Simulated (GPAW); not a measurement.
## Ta2CS2 MXene monolayer: dipole along the normal against field, fitted and tested on a withheld row

System: Ta2CS2 MXene monolayer, 2 S, 2 Ta and 1 C in the cell. Cell as run: a = 3.289, b = 3.289, c = 23.625 Å, angles 90.0, 90.0, 120.0°, 5 atoms. From the study “Screening of a field by Ta2CS2 MXene monolayer”.

Method: GPAW, PAW setups; layer in a repeated cell with vacuum, relaxation of atoms and in-plane cell; induced dipole against applied field (GPAW 26.7.0). Settings shared by all rows: cutoff 500 eV. The layer's cell and atoms come from the relaxation; spin-orbit coupling and temperature are left out.

The table, with one value held back:

```csv
field (V/Å),dipole along the normal (e·Å)
-0.2,-0.0773
-0.1,-0.0386
-0.05,-0.0193
0,0.0005
0.05,0.0193
0.1,0.0386
0.2,0.0773
0.3,?
```

**Question.** Fit the rows given and predict the dipole along the normal at field = 0.3 V/Å.

**Law.** In a weak field the induced dipole is proportional to the field, so the points should lie on a straight line whose intercept is the permanent dipole. In symbols, p = c0 + c1 F, with dipole along the normal in e·Å.

**Fit.** Least squares on 7 rows: the means are -3.9651e-18 for F and 7.1429e-5 for the value; the sums about the means are Sxx = 0.105 and Sxy = 0.04057. So c1 = Sxy/Sxx = 0.386381 and c0 = 7.1429e-5 − c1 × (-3.9651e-18) = 7.1429e-5.

```
field (V/Å)  computed       fit  computed − fit
       -0.2   -0.0773  -0.07720        -0.00010
       -0.1   -0.0386  -0.03857        -0.00003
      -0.05   -0.0193  -0.01925        -0.00005
          0    0.0005   0.00007         0.00043
       0.05    0.0193   0.01939        -0.00009
        0.1    0.0386   0.03871        -0.00011
        0.2    0.0773   0.07735        -0.00005
```

The slope, 0.386 e Å²/V, is the response of the cell; times 14.40 eV Å it is a polarisability volume α of 5.56 Å³. Over the cell's area of 9.366 Å², 4πα/A = 7.47 Å, which in a slab model is d (1 − 1/ε).

**Prediction.** At field = 0.3 V/Å the law predicts 0.11599 e·Å. The computed value is 0.1159 e·Å, 0.00009 below the prediction (0.1 % of it). The row lies beyond the fitted rows, so this is an extrapolation. The miss is smaller than the rms residual of the fit, 0.00018.

Wall times in the study that this comes from, which may hold more runs than are used here (GPAW, whole script, PBE, Ta2CS2, 5 atoms, k-mesh 12×12, cutoff 500 eV): 8 runs, 1.8 to 7.5 min each, on 1 thread of Arm Neoverse V1, shared host.

[Logs are printed without paths, hosts, clocks, repeated set-up lines and the standing remarks that a program may print on its own settings, such as how far it seeks lower states.]

[Hosts, paths, dates, database ids (printed as entryN), source tags and the programs' standing remarks are cut or masked in the printed files.]
